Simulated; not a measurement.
# Levels of theory for the phonons of BeCd (built on the sites of a database entry of BaZn), part 2 of 4

Wanted: the same phonon run on BeCd (built on the sites of a database entry of BaZn) at several levels of theory.

DFT PBEsol, scalar-relativistic, plane waves, PAW (the session's first sound run).

So far. Step 3 (Relaxing to small forces for the phonons): The forces vanish by symmetry and the pressure is -0.001 GPa, within the tolerances set. The cell now holds 14.31 Å³/atom.

The structure was built from a prototype and need not be the compound's stable phase.

### Step 4. Phonons at this level, cutoff 420 eV, level PBEsol, PAW

Phonons at the base level, against which the other rungs are read.

The input, input.yaml:

```yaml
crystal:
  lattice:
    - [3.0585075744, 0.0, 0.0]
    - [0.0, 3.0585075744, 0.0]
    - [0.0, 0.0, 3.0585075744]
  atoms:
    - { symbol: Be, position: [0.0, 0.0, 0.0] }
    - { symbol: Cd, position: [0.5, 0.5, 0.5] }
kpoints:
  mp_grid: { grid: [16, 16, 16] }
hamiltonian:
  xc: pbesol
scf:
  occupations: { method: methfessel_paxton, width: 0.2 }
output:
  eigenvalues: true
phonons:
  method: dfpt
  qmesh: [2, 2, 2]
  temperatures: { t_max: 1000, t_step: 50 }
  qpath:
    path:
      - [[0.0, 0.0, 0.0], [0.0, 0.5, 0.0], [0.5, 0.5, 0.0], [0.0, 0.0, 0.0], [0.5, 0.5, 0.5], [0.0, 0.5, 0.0]]
      - [[0.5, 0.5, 0.5], [0.5, 0.5, 0.0]]
    npoints: 10
```

Started as:

```
$ dft run input.yaml --threads 8 --pin off --max-ram 14336MiB --backend cpu --events-out ev --progress --plain --runs-dir out
```

Numbers of over 12 decimals in the logs are rounded to 6 here.

The program printed:

```text
[...]
Crystal: 2 atoms, lattice volume = 28.611 Å³
Basis set: ecut = 420 eV, 587 PW (Γ), exchange–correlation on 48×48×48 points (8 copies of the dense FFT grid, shifted against one another)
Bands: 15, of which v1, the nominal top of the filled ones, is band 11 counted from 1 (10 counted from 0)
Symmetry: 48 space group operations
k-points: 165 of 4096
[...]
SCF iter   1: F=—  HF=-8273.471577 eV  |F-HF|=—  |Δ(HF+E_count)|=         —  Δρ=6.28e-3  dr2=9.23e-3  ethr=1.77e-3  ⟨swp⟩=5.0  Hψ=12241  notcnv=0
[...]
SCF iter   7: F=-8273.468364 eV  HF=-8273.468364 eV  |F-HF|=1.82e-12  |Δ(HF+E_count)|=  7.48e-10  S|Δr|=    0.00e0  Δρ=8.00e-8  dr2=1.12e-12  ethr=1.00e-12  ⟨swp⟩=4.0  Hψ=11196  notcnv=0
SCF 1 converged in 7 iterations: F = -8273.468364 eV  dr2 = 1.12e-12
[...]
SCF iter   1: F=—  HF=-8273.468364 eV  |F-HF|=—  |Δ(HF+E_count)|=         —  Δρ=8.08e-8  dr2=6.93e-13  ethr=6.83e-9  ⟨swp⟩=3.0  Hψ=19144  notcnv=0
eigensolver tolerance schedule: the retry pair's looser diagonalisation over-reported the residual by 2167461.44 of it (diagonalisation noise at an unbounded share of the residual, at the tolerance the schedule requests for it); recorded, not acted on — ethr = c·dr2/N_el stays at c = 1.0e-1
[...]
SCF iter   2: F=-8273.468364 eV  HF=-8273.468364 eV  |F-HF|=0.00e0  |Δ(HF+E_count)|=  3.47e-10  S|Δr|=    0.00e0  Δρ=4.56e-8  dr2=3.12e-13  ethr=1.00e-12  ⟨swp⟩=4.7  Hψ=8806  notcnv=0
SCF 2 converged in 2 iterations: F = -8273.468364 eV  dr2 = 3.12e-13
phonons: the bands overlap, so this run is a metal and interpolates without the dipole-dipole term. If the crystal is really an insulator or semiconductor, its LO-TO splitting is missing
NSCF: frozen V_eff on 165 k-points
[...]
DFPT response loops at q = (0, 0, 0) (fractional): preconditioner auto → Kerker (q_TF=auto, 2.611 Å⁻¹) (partly filled bands, converged f_vac=0.000); β = 1.00, the filter's whole step (`scf.mixing.beta` (0.50) is not read by the response loops under this deck's `scf.mixing.preconditioner`; to damp them name `kerker` or `kerker_dos`, under which they read `scf.mixing.beta`, and type it under 1.00, their step now; both keys bind the ground state too); Broyden in place of MSR1
[...]
SCF converged after 7 iterations
[...]
Free energy (F): -8273.468364 eV
[...]
Internal energy: -8273.467371 eV  (E = F + TS)
E sigma→0 (E₀):  -8273.468116 eV
Entropy (-TS):   -0.000992 eV (-0.496 meV/atom)
Fermi energy:    14.265719 eV
[...]
--- Band table (eV; the first three rows and the last of 165) ---
  k-point 0: bands = [... 7 lower, 4.8646, 4.8646, 4.8646, 16.7725, 16.7725, 16.7725, 22.9203, 22.9203]
  k-point 1: bands = [... 7 lower, 4.8459, 4.8459, 4.8662, 16.3458, 16.8553, 16.8553, 22.9285, 23.1948]
  k-point 2: bands = [... 7 lower, 4.7933, 4.7933, 4.8708, 15.3305, 17.0990, 17.0990, 22.9526, 23.3410]
  k-point 164: bands = [... 7 lower, 5.3146, 5.3146, 15.7187, 15.7187, 15.7187, 15.7302, 15.7302, 15.7302]
--- Phonons (Γ-DFPT): 2 representative perturbations + reference (Σ response iterations 6) ---
  ASR residual: 2.548e-5 → 0.000e0 eV/Å²; symmetrization residual: 4.053e-7 eV/Å²
  ASR residual per site (eV/Å²): 2.55e-5 9.37e-6
  Γ frequencies (cm⁻¹): 0.00 0.00 0.00 288.21 288.21 288.21
--- Phonons (arbitrary-q DFPT): 4 irreducible q on the 2×2×2 mesh ---
  q = [0.0000, 0.0000, 0.0000] (star 1, of the zone-centre solve; hermiticity 3.18e-7, symmetrization 4.03e-12): -0.00 -0.00 0.00 288.21 288.21 288.21
  q = [0.0000, 0.0000, -0.5000] (star 3, 4 solved perturbations in 2268 linear systems a pass and spin channel, the states on 729 of 4096 k-point pairs; hermiticity 4.90e-13, symmetrization 2.18e-13): 70.00 70.00 143.37 265.99 265.99 288.93
[...]
q = [-0.5000, -0.5000, -0.5000] (star 1, 2 solved perturbations on 405 of 4096 k-point pairs; hermiticity 2.29e-12, symmetrization 6.07e-12): 99.51 99.51 99.51 116.80 116.80 116.80
  sum rule: each row above includes the acoustic sum rule's correction from the zone centre's row sums; it moved no ω² by more than (0.88 cm⁻¹)²
  mesh force constants: q→R imaginary residual 3.37e-17; ASR residual 2.548e-5 → 0.000e0 eV/Å²; symmetrization residual 8.882e-16 eV/Å²
  interpolated dispersion: 62 rows × 6 modes
  density of states and harmonic sums: on the 20×20×20 q-mesh, interpolated from the force constants of a 2×2×2 supercell (no non-analytic term)
  largest difference from the sums on the solved wave vectors: F 2.79e-2 eV, S 2.97e-5 and C_V 5.36e-6 eV/K
  zero-point energy: 0.058373 eV/cell   skipped modes (ω ≤ 0): 314, of them read as no rigid motion or as one in doubt: 311 (1.156e0 modes/cell left out, lowest -137.59 cm⁻¹)   left out of the sums: 1.93e-1 of the cell's modes: C_V's classical limit lies that fraction below 3 k_B per atom; for a crystal, a wire or a layer, F and S can be off by more, and a phonons.interpolated_qmesh denser along its periods is the remedy for the sampling
```

Elapsed: 27 s, on 8 threads of Arm Neoverse V2, shared host; peak memory 1 GiB.

In the SCF lines HF is the Harris–Foulkes energy and dr2 the Hartree energy of the density residual, in eV; the loop may stop once dr2 is under the threshold and the program's other checks hold. Hψ counts applications of the Hamiltonian.

This step gave:

* sum-rule residual before enforcement: 2.55e-5 eV/Å²
* lowest frequency on the path: -137.6 cm⁻¹
* point group: m-3m
* highest frequency on the path or at a solved wavevector: 351.0 cm⁻¹
* highest optical mode at the zone centre (no LO-TO term): 288.2 cm⁻¹
* lowest optical zone-centre mode: 288.2 cm⁻¹
* lowest mode on the q mesh (acoustic modes at Γ apart): -137.6 cm⁻¹

Patterns of degenerate modes are one choice out of their space. Modes at Γ, with each element's share of the kinetic energy:

```tsv
mode	frequency (cm⁻¹)	symmetry	Be %	Cd %
1	0.0	acoustic	7	93
2	0.0	acoustic	7	93
3	0.0	acoustic	7	93
4	288.2	T1u	93	7
5	288.2	T1u	93	7
6	288.2	T1u	93	7
```

Displacements in mode 4 (288.2 cm⁻¹), the largest set to 1:
```
Be1  0.00  0.01  1.00
Cd2  0.00  0.00 -0.08
```

Interpolated from a 2×2×2 q mesh, rough between the solved points. Phonon branches along the path, in cm⁻¹:

```tsv
point	branch 1	branch 2	branch 3	branch 4	branch 5	branch 6
Γ	0	0	0	288	288	288
halfway	47	47	100	278	278	289
X	70	70	143	266	266	289
halfway	-66	19	76	266	272	311
M	-138	-138	82	264	264	351
halfway	-57	65	99	262	286	295
Γ	0	0	0	288	288	288
halfway	49	49	49	268	268	268
R	100	100	100	117	117	117
halfway	-93	26	102	244	244	275
X	70	70	143	266	266	289
jump to R	100	100	100	117	117	117
halfway	-111	-111	101	222	222	258
M	-138	-138	82	264	264	351
```

The phonon branches as a text plot (rows in cm⁻¹):

```
    341 |            *****                                     **
    320 |           *     *                                   *
    300 |          *       *** *
    280 |***********      **************            ******
    259 |      ****************         ***        * *****   * **
    239 |                                ***        *         *
    219 |                                  *      **        **
    198 |                                   *    **         *
    178 |                                   *    **        *
    158 |                                    *  **
    137 |      ***                           *          ***
    117 |    **   *                           ******   *  **
     97 |   *                ***     **       **    ***     ***
     76 |      **************       *  *    **        *****    **
     56 |  ****              ** *       ****    *    *  *
     35 | **      *            *** * ***            *  *
     15 |**                      * **        *
     -5 |                       ***              *
    -26 |          *           *
    -46 |                 *   *          **       **  *
    -66 |           *        *              *    *   *     *
    -87 |           *      **              *      * *       *
   -107 |            *   **                        *         *
   -127 |             ****                                    ***
         Γ      X      M          Γ            R        X|R     M
```

Acoustic zeros apart, the lowest mode solved is imaginary, 137.6i cm⁻¹, so the energy falls along it.

### Step 5. Relaxation at the next level, cutoff 420 eV, level LDA, PAW

LDA is the simplest rung. It overbinds, so a smaller cell is to be expected. The cell is relaxed at this level first, starting from the base cell; the level goes from PBEsol, PAW to LDA, PAW.

This step: DFT LDA, scalar-relativistic, plane waves, PAW.

input.yaml, the sections that differ from step 4:

```yaml
hamiltonian:
  xc: lda
output:
  forces: true
  stress: true
  eigenvalues: true
relax:
  adjacent_minimum: "off"
  f_tol: 0.001
  max_steps: 60
  cell: { stress_tol: 0.01 }
# crystal, kpoints, scf: as in step 4
# phonons: removed
```

The program printed:

```text
[...]
Crystal: 2 atoms, lattice volume = 28.611 Å³
Basis set: ecut = 420 eV, 587 PW (Γ)
Bands: 15, of which v1, the nominal top of the filled ones, is band 11 counted from 1 (10 counted from 0)
Symmetry: 48 space group operations
[...]
k-points: 165 of 4096
[...]
k-point 164: bands = [... 7 lower, 5.7902, 5.7902, 16.2722, 16.2722, 16.2722, 16.3502, 16.3502, 16.3502]
--- Relaxed structure (4 steps of the walk, 4 accepted, 1 SCFs on fresh bases) ---
[...]
cell:  # Å, volume = 27.4677 Å³
    - [3.017224, 0, 0]
    - [0, 3.017224, 0]
    - [0, 0, 3.017224]
  atoms:
    - { symbol: Be, position: [0, 0, 0] }
    - { symbol: Cd, position: [0.5, 0.5, 0.5] }
[key lines of the parts left out:]
SCF converged after 6 iterations
Free energy (F): -8205.183313 eV
Fermi energy:    14.857994 eV
P = ⅓ Tr σ = -0.0025 GPa (-0.025 kbar)
```

Run time: 2.7 s. Hardware: 8 threads; peak memory 0.4 GiB.

Relaxation path:

```tsv
step	energy less that of the first step (eV)	largest force component (eV/Å)	pressure (GPa)	volume (Å³)
1	0.0000	0.0000	-3.53	28.61
2	-0.0095	0.0000	2.18	26.88
3	-0.0133	0.0000	-0.16	27.51
4	-0.0133	0.0000	0.00	27.47
5*	-0.0131	0.0000	0.00	27.47
```

Relaxation steps marked * repeat the geometry before them on a plane-wave basis chosen anew for their cell, so energy and pressure can jump there.

Forces are held to the 48 operations that the run works with; a distortion that breaks them can't arise in this run.

```tsv
conventional cell, symmetrised	before	after	change
a (Å)	3.059	3.017	-1.3 %
b (Å)	3.059	3.017	-1.3 %
c (Å)	3.059	3.017	-1.3 %
volume (Å³/atom)	14.31	13.73	-4.0 %
```

Final coordinates:

```xyz
2
Lattice="3.0172 0.0000 0.0000 0.0000 3.0172 0.0000 0.0000 0.0000 3.0172" Properties=species:S:1:pos:R:3 pbc="T T T"
Be    0.0000    0.0000    0.0000
Cd    1.5086    1.5086    1.5086
```

This step gave:

```yaml
pressure: -0.002452 GPa
volume_per_atom: 13.73 Å³
```

The volume is 13.73 Å³/atom, -4.0 % against the base level.

### Step 6. Phonons at this level, cutoff 420 eV, level LDA, PAW

Phonons at this level's own cell.

The input, input.yaml:

```yaml
crystal:
  lattice:
    - [3.0172243975, 0.0, 0.0]
    - [0.0, 3.0172243975, 0.0]
    - [0.0, 0.0, 3.0172243975]
  atoms:
    - { symbol: Be, position: [0.0, 0.0, 0.0] }
    - { symbol: Cd, position: [0.5, 0.5, 0.5] }
kpoints:
  mp_grid: { grid: [16, 16, 16] }
hamiltonian:
  xc: lda
scf:
  occupations: { method: methfessel_paxton, width: 0.2 }
output:
  eigenvalues: true
phonons:
  method: dfpt
  qmesh: [2, 2, 2]
  temperatures: { t_max: 1000, t_step: 50 }
  qpath:
    path:
      - [[0.0, 0.0, 0.0], [0.0, 0.5, 0.0], [0.5, 0.5, 0.0], [0.0, 0.0, 0.0], [0.5, 0.5, 0.5], [0.0, 0.5, 0.0]]
      - [[0.5, 0.5, 0.5], [0.5, 0.5, 0.0]]
    npoints: 10
```

The program printed:

```text
[...]
Crystal: 2 atoms, lattice volume = 27.468 Å³
Basis set: ecut = 420 eV, 515 PW (Γ), exchange–correlation on 48×48×48 points (8 copies of the dense FFT grid, shifted against one another)
Bands: 15, of which v1, the nominal top of the filled ones, is band 11 counted from 1 (10 counted from 0)
Symmetry: 48 space group operations
k-points: 165 of 4096
[...]
k-point 164: bands = [... 7 lower, 5.7902, 5.7902, 16.2722, 16.2722, 16.2722, 16.3502, 16.3502, 16.3502]
[...]
ASR residual: 8.712e-6 → 0.000e0 eV/Å²; symmetrization residual: 8.665e-7 eV/Å²
  ASR residual per site (eV/Å²): 1.90e-6 8.71e-6
  Γ frequencies (cm⁻¹): 0.00 0.00 0.00 296.86 296.86 296.86
--- Phonons (arbitrary-q DFPT): 4 irreducible q on the 2×2×2 mesh ---
[...]
interpolated dispersion: 62 rows × 6 modes
[...]
[key lines of the parts left out:]
SCF converged after 7 iterations
Free energy (F): -8205.183314 eV
Fermi energy:    14.857994 eV
```

It took 27 s on 8 threads; peak memory 1 GiB.

Patterns of degenerate modes are one choice out of their space. The modes at Γ (shares of kinetic energy by element, %):

```tsv
mode	frequency (cm⁻¹)	symmetry	Be %	Cd %
1	0.0	acoustic	7	93
2	0.0	acoustic	7	93
3	0.0	acoustic	7	93
4	296.9	T1u	93	7
5	296.9	T1u	93	7
6	296.9	T1u	93	7
```

The highest optical mode at the zone centre (no LO-TO term) is 296.9 cm⁻¹, +8.7 cm⁻¹ against the base run, at a volume -4.0 % from the base. Acoustic zeros apart, the lowest mode solved is imaginary, 141.3i cm⁻¹, so the energy falls along it.

### Step 7. Relaxation at the next level, cutoff 420 eV, level PBE, PAW

PBE is the common GGA; it tends to give cells a little large. The cell is relaxed at this level first, starting from the base cell; the level goes from PBEsol, PAW to PBE, PAW.

This step: DFT PBE, scalar-relativistic, plane waves, PAW.

input.yaml, the sections that differ from step 6:

```yaml
crystal:
  lattice:
    - [3.0585075744, 0.0, 0.0]
    - [0.0, 3.0585075744, 0.0]
    - [0.0, 0.0, 3.0585075744]
  atoms:
    - { symbol: Be, position: [0.0, 0.0, 0.0] }
    - { symbol: Cd, position: [0.5, 0.5, 0.5] }
hamiltonian:
  xc: pbe
output:
  forces: true
  stress: true
  eigenvalues: true
relax:
  adjacent_minimum: "off"
  f_tol: 0.001
  max_steps: 60
  cell: { stress_tol: 0.01 }
# kpoints, scf: as in step 6
# phonons: removed
```

The program printed:

```text
[...]
Crystal: 2 atoms, lattice volume = 28.611 Å³
Basis set: ecut = 420 eV, 587 PW (Γ), exchange–correlation on 48×48×48 points (8 copies of the dense FFT grid, shifted against one another)
Bands: 15, of which v1, the nominal top of the filled ones, is band 11 counted from 1 (10 counted from 0)
Symmetry: 48 space group operations
[...]
k-points: 165 of 4096
[...]
k-point 164: bands = [... 7 lower, 4.6314, 4.6314, 14.8953, 14.8953, 14.8953, 15.0912, 15.0912, 15.0912]
--- Relaxed structure (4 steps of the walk, 4 accepted, 1 SCFs on fresh bases) ---
[...]
cell:  # Å, volume = 30.0066 Å³
    - [3.107462, 0, 0]
    - [0, 3.107462, 0]
    - [0, 0, 3.107462]
  atoms:
    - { symbol: Be, position: [0, 0, 0] }
    - { symbol: Cd, position: [0.5, 0.5, 0.5] }
[key lines of the parts left out:]
SCF converged after 6 iterations
Free energy (F): -8346.153172 eV
Fermi energy:    13.497394 eV
P = ⅓ Tr σ = -0.0070 GPa (-0.070 kbar)
```

Wall time 2.7 s (8 threads); peak memory 0.4 GiB; 17 s of CPU time.

Step by step:

```tsv
step	energy less that of the first step (eV)	largest force component (eV/Å)	pressure (GPa)	volume (Å³)
1	0.0000	0.0000	3.89	28.61
2	-0.0128	0.0000	-1.38	30.60
3	-0.0156	0.0000	-0.12	30.05
4	-0.0157	0.0000	0.00	30.01
5*	-0.0162	0.0000	-0.01	30.01
```

Relaxation steps marked * repeat the geometry before them on a plane-wave basis chosen anew for their cell, so energy and pressure can jump there.

The run keeps the 48 symmetry operations that it works with, so distortions that break them were not tested.

```tsv
conventional cell, symmetrised	before	after	change
a (Å)	3.059	3.107	+1.6 %
b (Å)	3.059	3.107	+1.6 %
c (Å)	3.059	3.107	+1.6 %
volume (Å³/atom)	14.31	15.00	+4.9 %
```

Final coordinates:

```xyz
2
Lattice="3.1075 0.0000 0.0000 0.0000 3.1075 0.0000 0.0000 0.0000 3.1075" Properties=species:S:1:pos:R:3 pbc="T T T"
Be    0.0000    0.0000    0.0000
Cd    1.5537    1.5537    1.5537
```

The volume is 15.00 Å³/atom, +4.9 % against the base level.

The cell grew by 4.9 % in volume.

### Step 8. Phonons at this level, cutoff 420 eV, level PBE, PAW

Phonons at this level's own cell.

The input, input.yaml:

```yaml
crystal:
  lattice:
    - [3.1074616965, 0.0, 0.0]
    - [0.0, 3.1074616965, 0.0]
    - [0.0, 0.0, 3.1074616965]
  atoms:
    - { symbol: Be, position: [0.0, 0.0, 0.0] }
    - { symbol: Cd, position: [0.5, 0.5, 0.5] }
kpoints:
  mp_grid: { grid: [16, 16, 16] }
hamiltonian:
  xc: pbe
scf:
  occupations: { method: methfessel_paxton, width: 0.2 }
output:
  eigenvalues: true
phonons:
  method: dfpt
  qmesh: [2, 2, 2]
  temperatures: { t_max: 1000, t_step: 50 }
  qpath:
    path:
      - [[0.0, 0.0, 0.0], [0.0, 0.5, 0.0], [0.5, 0.5, 0.0], [0.0, 0.0, 0.0], [0.5, 0.5, 0.5], [0.0, 0.5, 0.0]]
      - [[0.5, 0.5, 0.5], [0.5, 0.5, 0.0]]
    npoints: 10
```

The program printed:

```text
[...]
Crystal: 2 atoms, lattice volume = 30.007 Å³
Basis set: ecut = 420 eV, 587 PW (Γ), exchange–correlation on 48×48×48 points (8 copies of the dense FFT grid, shifted against one another)
Bands: 15, of which v1, the nominal top of the filled ones, is band 11 counted from 1 (10 counted from 0)
Symmetry: 48 space group operations
k-points: 165 of 4096
[...]
k-point 164: bands = [... 7 lower, 4.6314, 4.6314, 14.8953, 14.8953, 14.8953, 15.0912, 15.0912, 15.0912]
[...]
ASR residual: 3.563e-5 → 0.000e0 eV/Å²; symmetrization residual: 5.756e-7 eV/Å²
  ASR residual per site (eV/Å²): 3.56e-5 1.23e-5
  Γ frequencies (cm⁻¹): 0.00 0.00 0.00 262.64 262.64 262.64
--- Phonons (arbitrary-q DFPT): 4 irreducible q on the 2×2×2 mesh ---
[...]
interpolated dispersion: 62 rows × 6 modes
[...]
[key lines of the parts left out:]
SCF converged after 8 iterations
Free energy (F): -8346.153172 eV
Fermi energy:    13.497393 eV
```

It took 29 s on 8 threads; peak memory 1.1 GiB; 3.5 min of CPU time.

The highest optical mode at the zone centre (no LO-TO term) is 262.6 cm⁻¹, -25.6 cm⁻¹ against the base run, at a volume +4.9 % from the base. Acoustic zeros apart, the lowest mode solved is imaginary, 138.0i cm⁻¹, so the energy falls along it.

(Continued in part 3 of 4.)

[Logs are printed without paths, hosts, clocks, repeated set-up lines and the standing remarks that a program may print on its own settings, such as how far it seeks lower states.]

[Hosts, paths, dates, database ids (printed as entryN), source tags and the programs' standing remarks are cut or masked in the printed files.]
